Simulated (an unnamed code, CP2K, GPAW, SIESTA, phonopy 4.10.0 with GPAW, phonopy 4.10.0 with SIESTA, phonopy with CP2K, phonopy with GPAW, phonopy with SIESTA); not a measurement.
# WS2 (P-6m2): zone-centre modes from displaced atoms, part 2 of 3

Is this structure of WS2 (P-6m2) stable at the zone centre, and do the programs agree?

unnamed code; DFT LDA, scalar-relativistic, plane waves, PAW (first level; the others are named where they enter).

So far, highest optical zone-centre mode (no LO-TO term) (cm⁻¹): step 5 (reference phonons by linear response) 443.

## Step 6: Relaxing the atoms, GPAW LDA

The cell is kept, and the atoms are brought to rest at this level, so that the force constants belong to its own geometry. Plane waves don't move with the atoms and converge with the cutoff; the PAW setups add fixed atomic parts.

This step: DFT LDA, scalar-relativistic, plane waves, GPAW PAW setups (GPAW 26.7.0).

The input, relax.py:

```python
import os
import numpy as np
from ase.io import read, write
from gpaw import GPAW, PW, FermiDirac
from ase.constraints import FixSymmetry
from ase.optimize import BFGS

def calculator(label):
    return GPAW(mode=PW(600), xc='LDA', kpts={'size': (9, 9, 1), 'gamma': True}, occupations=FermiDirac(0.01),
                convergence={'forces': 1e-4, 'density': 1e-7}, maxiter=200, txt=label + '.txt')

atoms = read('POSCAR')
atoms.set_constraint(FixSymmetry(atoms, symprec=1e-3))
atoms.calc = calculator('relax')
opt = BFGS(atoms, trajectory='relax.traj')
if not opt.run(fmax=0.002, steps=80):
    raise RuntimeError('relaxation not converged')
print('cell', atoms.cell.cellpar().round(4), 'volume per atom', round(atoms.get_volume() / len(atoms), 4))
```

The input, POSCAR:

```
W  S 
 1.0000000000000000
     3.1253123719531559    0.0000000000288669    0.0000000000000000
    -1.5626561860015773    2.7065999088588000    0.0000000000000000
     0.0000000000000000    0.0000000000000000   30.0000000000000000
 W   S  
   1   2
Direct
  0.3333333333333333  0.6666666666666666  0.3333333333333333
  0.6666666666666666  0.3333333333333333  0.3853525477994080
  0.6666666666666666  0.3333333333333333  0.2813141188672585
```

Command:

```sh
> mpirun -n 2 gpaw python relax.py
```

What it wrote:

```text
[clock times left out]
Step          Energy          fmax
BFGS:    0      -24.864979        0.054882
BFGS:    1      -24.865052        0.038555
BFGS:    2      -24.865123        0.000136
cell [  3.1253   3.1253  30.      90.      90.     120.    ] volume per atom 84.5897
cell [  3.1253   3.1253  30.      90.      90.     120.    ] volume per atom 84.5897
```

No atom moved by 0.005 Å in the relaxation.

The free energy falls by 0.0 meV an atom, and the optimiser's largest gradient ends at 1.4e-4 eV/Å.

## Step 7: Displaced cells, GPAW LDA

At the zone centre all cells move alike, so single atoms of the unit cell are moved, by 0.03 Å along the few directions that symmetry leaves unlike. In this tall cell the chosen directions point almost along c, so the in-plane shifts are only some thousandths of an Å and the in-plane and shear modes carry more noise.

The input, forces.py:

```python
import os
import numpy as np
from ase.io import read, write
from gpaw import GPAW, PW, FermiDirac
from glob import glob
from ase.parallel import parprint, world

def calculator(label):
    return GPAW(mode=PW(600), xc='LDA', kpts={'size': (9, 9, 1), 'gamma': True}, occupations=FermiDirac(0.01),
                convergence={'forces': 1e-4, 'density': 1e-7}, maxiter=200, txt=label + '.txt')

forces = []
for name in sorted(glob('POSCAR-*')):
    atoms = read(name, format='vasp')
    atoms.calc = calculator(name.replace('POSCAR', 'disp'))
    forces.append(atoms.get_forces())
    parprint(name, 'energy', round(atoms.get_potential_energy(), 6), 'eV  largest force', round(float(abs(forces[-1]).max()), 5), 'eV/A', flush=True)
if world.rank == 0:
    np.save('forces.npy', np.array(forces))
```

The input, POSCAR:

```
W  S 
 1.0000000000000000
     3.1253123808536141    0.0000000000000000    0.0000000000000000
    -1.5626561904268070    2.7065999165812560    0.0000000000000000
     0.0000000000000000    0.0000000000000000   30.0000000000000000
 W   S  
   1   2
Direct
  0.3333333333333332  0.6666666666666666  0.3333333333333333
  0.6666666666666666  0.3333333333333333  0.3852646833333333
  0.6666666666666666  0.3333333333333333  0.2814019833333333
```

The input, displace.py:

```python
import phonopy
from phonopy.interface.calculator import read_crystal_structure, write_supercells_with_displacements

cell, info = read_crystal_structure('POSCAR', interface_mode='vasp')
ph = phonopy.Phonopy(cell, supercell_matrix=[1, 1, 1], primitive_matrix='P')
ph.generate_displacements(distance=0.03)
write_supercells_with_displacements('vasp', ph.supercell, ph.supercells_with_displacements)
ph.save('phonopy_disp.yaml')
print(len(ph.supercells_with_displacements), 'displaced supercells of', len(ph.supercell), 'atoms')
```

Command:

```sh
> python displace.py
> mpirun -n 2 gpaw python forces.py
```

What it wrote:

```text
POSCAR-001 energy -24.849804 eV  largest force 1.01914 eV/A
POSCAR-002 energy -24.856799 eV  largest force 0.54847 eV/A
POSCAR-003 energy -24.856409 eV  largest force 0.58657 eV/A
```

The largest force components lie between 0.55 and 1.0 eV/Å.

## Step 8: From forces to phonons, GPAW LDA

Forces over shifts give the constants, symmetry fills in the rest, and the drift of the forces is removed so that the acoustic modes vanish at Γ.

The input, phonons.py:

```python
import numpy as np
import phonopy

ph = phonopy.load('phonopy_disp.yaml', produce_fc=False, is_nac=False)
f = np.load('forces.npy')
ph.forces = f - f.mean(axis=1, keepdims=True)
ph.produce_force_constants()
ph.symmetrize_force_constants()
ph.run_qpoints([[0, 0, 0]])
print('THz', np.round(ph.qpoints.frequencies[0], 3))
ph.set_irreps([0, 0, 0], degeneracy_tolerance=0.05)
ph.show_irreps()
```

Command:

```sh
> python phonons.py
```

What it wrote:

```text
THz [-0.     0.     0.     8.96   8.96  10.806 10.806 12.638 13.251]

-------------------------------
  Irreducible representations
-------------------------------
q-point: [0. 0. 0.]
Point group: -6m2
Point group at q-point: -6m2

Original rotation matrices:

     1         2         3         4         5         6
 --------  --------  --------  --------  --------  --------
  1  0  0  -1  1  0   0 -1  0   1  0  0  -1  1  0   0 -1  0
  0  1  0  -1  0  0   1 -1  0   0  1  0  -1  0  0   1 -1  0
  0  0  1   0  0 -1   0  0  1   0  0 -1   0  0  1   0  0 -1

     7         8         9        10        11        12
 --------  --------  --------  --------  --------  --------
  0 -1  0   1  0  0  -1  1  0   0 -1  0   1  0  0  -1  1  0
 -1  0  0   1 -1  0   0  1  0  -1  0  0   1 -1  0   0  1  0
  0  0 -1   0  0  1   0  0 -1   0  0  1   0  0 -1   0  0  1

Transformation matrix:

 1.000  0.000  0.000
 0.000  1.000  0.000
 0.000  0.000  1.000

Rotation matrices after transformation matrix:

     E        S3        C3        sgh       C3        S3
 --------  --------  --------  --------  --------  --------
  1  0  0  -1  1  0   0 -1  0   1  0  0  -1  1  0   0 -1  0
  0  1  0  -1  0  0   1 -1  0   0  1  0  -1  0  0   1 -1  0
  0  0  1   0  0 -1   0  0  1   0  0 -1   0  0  1   0  0 -1

    C'2       sgv       C'2       sgv       C'2       sgv
 --------  --------  --------  --------  --------  --------
  0 -1  0   1  0  0  -1  1  0   0 -1  0   1  0  0  -1  1  0
 -1  0  0   1 -1  0   0  1  0  -1  0  0   1 -1  0   0  1  0
  0  0 -1   0  0  1   0  0 -1   0  0  1   0  0 -1   0  0  1

Character table:

  1 (  -0.000): Not found. Try adjusting tolerance value in IRREPS.
    ( 3,   0.0) ( 2, 180.0) ( 0,   0.0) ( 1,   0.0) ( 0,   0.0) ( 2, 180.0)
    ( 1, 180.0) ( 1,   0.0) ( 1, 180.0) ( 1,   0.0) ( 1, 180.0) ( 1,   0.0)

  4 (   8.960): E''
    ( 2,   0.0) ( 1,   0.0) ( 1, 180.0) ( 2, 180.0) ( 1, 180.0) ( 1,   0.0)
    ( 0,   0.0) ( 0,   0.0) ( 0,   0.0) ( 0,   0.0) ( 0,   0.0) ( 0,   0.0)

  6 (  10.806): E'
    ( 2,   0.0) ( 1, 180.0) ( 1, 180.0) ( 2,   0.0) ( 1, 180.0) ( 1, 180.0)
    ( 0,   0.0) ( 0,   0.0) ( 0,   0.0) ( 0,   0.0) ( 0,   0.0) ( 0,   0.0)

  8 (  12.638): A1'
    ( 1,   0.0) ( 1,   0.0) ( 1,   0.0) ( 1,   0.0) ( 1,   0.0) ( 1,   0.0)
    ( 1,   0.0) ( 1,   0.0) ( 1,   0.0) ( 1,   0.0) ( 1,   0.0) ( 1,   0.0)

  9 (  13.251): A2''
    ( 1,   0.0) ( 1, 180.0) ( 1,   0.0) ( 1, 180.0) ( 1,   0.0) ( 1, 180.0)
    ( 1, 180.0) ( 1,   0.0) ( 1, 180.0) ( 1,   0.0) ( 1, 180.0) ( 1,   0.0)
```

Numbers from this step:

* highest optical zone-centre mode (no LO-TO term): 442.0 cm⁻¹
* lowest optical zone-centre mode: 298.9 cm⁻¹

No LO-TO term; unit eigenvectors of the mass-weighted matrix. The modes at Γ (shares of kinetic energy by element, %):

```
mode  frequency (cm⁻¹)  W %  S %
   1               0.0   74   26
   2               0.0   74   26
   3               0.0   74   26
   4             298.9    0  100
   5             298.9    0  100
   6             360.4   26   74
   7             360.4   26   74
   8             421.5    0  100
   9             442.0   26   74
```

The highest optical mode goes from 442.8 cm⁻¹ in the first level to 442.0 cm⁻¹ in the same cell.

## Step 9: The two compared: unnamed-code LDA and GPAW LDA 600

Modes are matched by rank at each shared wavevector, so modes of unlike symmetry can be paired where their order differs.

Worked out from the results:

- root-mean-square difference: 0.47 cm⁻¹
- largest difference: 0.75 cm⁻¹

Mode numbers are those of the first run; the acoustic modes at Γ are left out. Frequencies side by side, by row:

```
q (reciprocal lattice)  mode  unnamed LDA (cm⁻¹)  GPAW LDA 600 (cm⁻¹)
                 0 0 0     4              299.4                298.9
                 0 0 0     5              299.4                298.9
                 0 0 0     6              360.7                360.4
                 0 0 0     7              360.7                360.4
                 0 0 0     8              421.2                421.6
                 0 0 0     9              442.8                  442
```

The largest difference on the solved modes is 0.75 cm⁻¹, 0.17 % of the first level's highest frequency.

## Step 10: Relaxing the atoms, SIESTA LDA DZP

The cell is kept, and the atoms are brought to rest at this level, so that the force constants belong to its own geometry. Strictly confined atomic orbitals (DZP) keep the basis small; forces then carry an error of the basis and a ripple from the real-space grid.

This step: DFT LDA, numerical atomic orbitals (DZP), PseudoDojo norm-conserving pseudopotentials converted to PSML (SIESTA 5.4.2).

The input, relax.py:

```python
import os
import numpy as np
from ase.io import read, write
from ase.units import Rydberg
from ase.calculators.siesta import Siesta
from ase.calculators.siesta.parameters import Species
from ase.constraints import FixSymmetry
from ase.optimize import BFGS

def calculator(label):
    return Siesta(label='siesta', directory=label, command='mpirun -n 2 siesta < PREFIX.fdf > PREFIX.out', xc='PW92', basis_set='DZP',
                  energy_shift=0.005 * Rydberg, mesh_cutoff=500 * Rydberg, spin='non-polarized', pseudo_path=os.path.abspath('pseudo'), symlink_pseudos=True,
                  species=[Species(symbol=e, basis_set='DZP', pseudopotential=e + '.psml') for e in ['W', 'S']],
                  fdf_arguments={'kgrid.MonkhorstPack': ['9 0 0 0.0', '0 9 0 0.0', '0 0 1 0.0'], 'SCF.DM.Tolerance': 1e-6, 'MaxSCFIterations': 200, 'SCF.MustConverge': True,
                                 'ElectronicTemperature': '0.01 eV', 'SCF.Mixer.Weight': 0.2, 'SCF.Mixer.History': 8, 'Diag.ParallelOverK': True})

atoms = read('POSCAR')
atoms.set_constraint(FixSymmetry(atoms, symprec=1e-3))
atoms.calc = calculator('relax')
opt = BFGS(atoms, trajectory='relax.traj')
if not opt.run(fmax=0.002, steps=80):
    raise RuntimeError('relaxation not converged')
print('cell', atoms.cell.cellpar().round(4), 'volume per atom', round(atoms.get_volume() / len(atoms), 4))
```

The input, POSCAR:

```
W  S 
 1.0000000000000000
     3.1253123719531559    0.0000000000288669    0.0000000000000000
    -1.5626561860015773    2.7065999088588000    0.0000000000000000
     0.0000000000000000    0.0000000000000000   30.0000000000000000
 W   S  
   1   2
Direct
  0.3333333333333333  0.6666666666666666  0.3333333333333333
  0.6666666666666666  0.3333333333333333  0.3853525477994080
  0.6666666666666666  0.3333333333333333  0.2813141188672585
```

Command:

```sh
> python relax.py
```

What it wrote:

```text
[clock times left out]
Step          Energy          fmax
BFGS:    0    -2669.187919        0.319791
BFGS:    1    -2669.190381        0.219514
BFGS:    2    -2669.192621        0.005776
BFGS:    3    -2669.192623        0.000080
cell [  3.1253   3.1253  30.      90.      90.     120.    ] volume per atom 84.5897
```

The steps of the relaxation:

```
step  energy less that of the first step (eV)  largest force (eV/Å)
   1                                   0.0000                0.3198
   2                                  -0.0025                0.2195
   3                                  -0.0047                0.0058
   4                                  -0.0047                0.0001
```

The atoms that moved most (Å):

```
atom     dx     dy      dz  length
  S2  0.000  0.000   0.015   0.015
  S3  0.000  0.000  -0.015   0.015
```

Final coordinates:

```xyz
3
Lattice="3.1253 0.0000 0.0000 -1.5627 2.7066 0.0000 0.0000 0.0000 30.0000" Properties=species:S:1:pos:R:3
W     0.0000    1.8044   10.0000
S     1.5627    0.9022   11.5754
S     1.5627    0.9022    8.4246
```

The free energy falls by 1.6 meV an atom, and the optimiser's largest gradient ends at 8.0e-5 eV/Å.

## Step 11: Displaced cells, SIESTA LDA DZP

In this tall cell the chosen directions point almost along c, so the in-plane shifts are only some thousandths of an Å and the in-plane and shear modes carry more noise.

The input, forces.py:

```python
import os
import numpy as np
from ase.io import read, write
from ase.units import Rydberg
from ase.calculators.siesta import Siesta
from ase.calculators.siesta.parameters import Species
from glob import glob

def calculator(label):
    return Siesta(label='siesta', directory=label, command='mpirun -n 2 siesta < PREFIX.fdf > PREFIX.out', xc='PW92', basis_set='DZP',
                  energy_shift=0.005 * Rydberg, mesh_cutoff=500 * Rydberg, spin='non-polarized', pseudo_path=os.path.abspath('pseudo'), symlink_pseudos=True,
                  species=[Species(symbol=e, basis_set='DZP', pseudopotential=e + '.psml') for e in ['W', 'S']],
                  fdf_arguments={'kgrid.MonkhorstPack': ['9 0 0 0.0', '0 9 0 0.0', '0 0 1 0.0'], 'SCF.DM.Tolerance': 1e-6, 'MaxSCFIterations': 200, 'SCF.MustConverge': True,
                                 'ElectronicTemperature': '0.01 eV', 'SCF.Mixer.Weight': 0.2, 'SCF.Mixer.History': 8, 'Diag.ParallelOverK': True})

forces = []
for name in sorted(glob('POSCAR-*')):
    atoms = read(name, format='vasp')
    atoms.calc = calculator(name.replace('POSCAR', 'disp'))
    forces.append(atoms.get_forces())
    print(name, 'energy', round(atoms.get_potential_energy(), 6), 'eV  largest force', round(float(abs(forces[-1]).max()), 5), 'eV/A', flush=True)
np.save('forces.npy', np.array(forces))
```

The input, POSCAR:

```
W  S 
 1.0000000000000000
     3.1253123808536141    0.0000000000000000    0.0000000000000000
    -1.5626561904268070    2.7065999165812560    0.0000000000000000
     0.0000000000000000    0.0000000000000000   30.0000000000000000
 W   S  
   1   2
Direct
  0.3333333333333332  0.6666666666666666  0.3333333333333333
  0.6666666666666666  0.3333333333333333  0.3858471833333333
  0.6666666666666666  0.3333333333333333  0.2808194833333333
```

displace.py is that of step 7.

Command:

```sh
> python displace.py
> python forces.py
```

What it wrote:

```text
POSCAR-001 energy -2669.1772 eV  largest force 1.02898 eV/A
POSCAR-002 energy -2669.184316 eV  largest force 0.54855 eV/A
POSCAR-003 energy -2669.183827 eV  largest force 0.5952 eV/A
```

The largest force components lie between 0.55 and 1.0 eV/Å.

## Step 12: Force constants by phonopy, SIESTA LDA DZP

phonons.py is that of step 8.

Command:

```sh
> python phonons.py
```

What it wrote:

```text
THz [-0.    -0.     0.     8.898  8.898 10.795 10.795 12.692 13.313]

-------------------------------
  Irreducible representations
-------------------------------
q-point: [0. 0. 0.]
Point group: -6m2
Point group at q-point: -6m2

Original rotation matrices:

     1         2         3         4         5         6
 --------  --------  --------  --------  --------  --------
  1  0  0  -1  1  0   0 -1  0   1  0  0  -1  1  0   0 -1  0
  0  1  0  -1  0  0   1 -1  0   0  1  0  -1  0  0   1 -1  0
  0  0  1   0  0 -1   0  0  1   0  0 -1   0  0  1   0  0 -1

     7         8         9        10        11        12
 --------  --------  --------  --------  --------  --------
  0 -1  0   1  0  0  -1  1  0   0 -1  0   1  0  0  -1  1  0
 -1  0  0   1 -1  0   0  1  0  -1  0  0   1 -1  0   0  1  0
  0  0 -1   0  0  1   0  0 -1   0  0  1   0  0 -1   0  0  1

Transformation matrix:

 1.000  0.000  0.000
 0.000  1.000  0.000
 0.000  0.000  1.000

Rotation matrices after transformation matrix:

     E        S3        C3        sgh       C3        S3
 --------  --------  --------  --------  --------  --------
  1  0  0  -1  1  0   0 -1  0   1  0  0  -1  1  0   0 -1  0
  0  1  0  -1  0  0   1 -1  0   0  1  0  -1  0  0   1 -1  0
  0  0  1   0  0 -1   0  0  1   0  0 -1   0  0  1   0  0 -1

    C'2       sgv       C'2       sgv       C'2       sgv
 --------  --------  --------  --------  --------  --------
  0 -1  0   1  0  0  -1  1  0   0 -1  0   1  0  0  -1  1  0
 -1  0  0   1 -1  0   0  1  0  -1  0  0   1 -1  0   0  1  0
  0  0 -1   0  0  1   0  0 -1   0  0  1   0  0 -1   0  0  1

Character table:

  1 (  -0.000): Not found. Try adjusting tolerance value in IRREPS.
    ( 3,   0.0) ( 2, 180.0) ( 0,   0.0) ( 1,   0.0) ( 0,   0.0) ( 2, 180.0)
    ( 1, 180.0) ( 1,   0.0) ( 1, 180.0) ( 1,   0.0) ( 1, 180.0) ( 1,   0.0)

  4 (   8.898): E''
    ( 2,   0.0) ( 1,   0.0) ( 1, 180.0) ( 2, 180.0) ( 1, 180.0) ( 1,   0.0)
    ( 0,   0.0) ( 0,   0.0) ( 0,   0.0) ( 0,   0.0) ( 0,   0.0) ( 0,   0.0)

  6 (  10.795): E'
    ( 2,   0.0) ( 1, 180.0) ( 1, 180.0) ( 2,   0.0) ( 1, 180.0) ( 1, 180.0)
    ( 0,   0.0) ( 0,   0.0) ( 0,   0.0) ( 0,   0.0) ( 0,   0.0) ( 0,   0.0)

  8 (  12.692): A1'
    ( 1,   0.0) ( 1,   0.0) ( 1,   0.0) ( 1,   0.0) ( 1,   0.0) ( 1,   0.0)
    ( 1,   0.0) ( 1,   0.0) ( 1,   0.0) ( 1,   0.0) ( 1,   0.0) ( 1,   0.0)

  9 (  13.313): A2''
    ( 1,   0.0) ( 1, 180.0) ( 1,   0.0) ( 1, 180.0) ( 1,   0.0) ( 1, 180.0)
    ( 1, 180.0) ( 1,   0.0) ( 1, 180.0) ( 1,   0.0) ( 1, 180.0) ( 1,   0.0)
```

Numbers from this step:

```yaml
highest_optical_zone_centre_mode_no_lo_to_term: 444.1 cm⁻¹
lowest_optical_zone_centre_mode: 296.8 cm⁻¹
```

No LO-TO term; unit eigenvectors of the mass-weighted matrix. Modes at Γ, with each element's share of the kinetic energy:

```
mode  frequency (cm⁻¹)  W %  S %
   1               0.0   74   26
   2               0.0   74   26
   3               0.0   74   26
   4             296.8    0  100
   5             296.8    0  100
   6             360.1   26   74
   7             360.1   26   74
   8             423.4    0  100
   9             444.1   26   74
```

The highest optical mode goes from 442.8 cm⁻¹ in the first level to 444.1 cm⁻¹ in the same cell.

## Step 13: Side by side: unnamed-code LDA and SIESTA LDA DZP

Modes are paired by rank here, not by symmetry.

The SIESTA run has an energy shift of 0.005 Ry.

Worked out from the results:

| Quantity | Value |
| --- | --- |
| root-mean-square difference | 1.83 cm⁻¹ |
| largest difference | 2.56 cm⁻¹ |

Mode numbers are those of the first run; the acoustic modes at Γ are left out. Frequencies side by side, by row:

```
q (reciprocal lattice)  mode  unnamed LDA (cm⁻¹)  SIESTA LDA DZP (cm⁻¹)
                 0 0 0     4              299.4                  296.8
                 0 0 0     5              299.4                  296.8
                 0 0 0     6              360.7                  360.1
                 0 0 0     7              360.7                  360.1
                 0 0 0     8              421.2                  423.4
                 0 0 0     9              442.8                  444.1
```

The largest difference on the solved modes is 2.6 cm⁻¹, 0.58 % of the first level's highest frequency.

[end of part 2 of 3]

[Host names and launcher messages were left out of these logs when they were recorded.]

[Logs are printed without paths, hosts, clocks, repeated set-up lines and the standing remarks that a program may print on its own settings, such as how far it seeks lower states.]

[Hosts, paths, dates, database ids (printed as entryN), source tags and the programs' standing remarks are cut or masked in the printed files.]
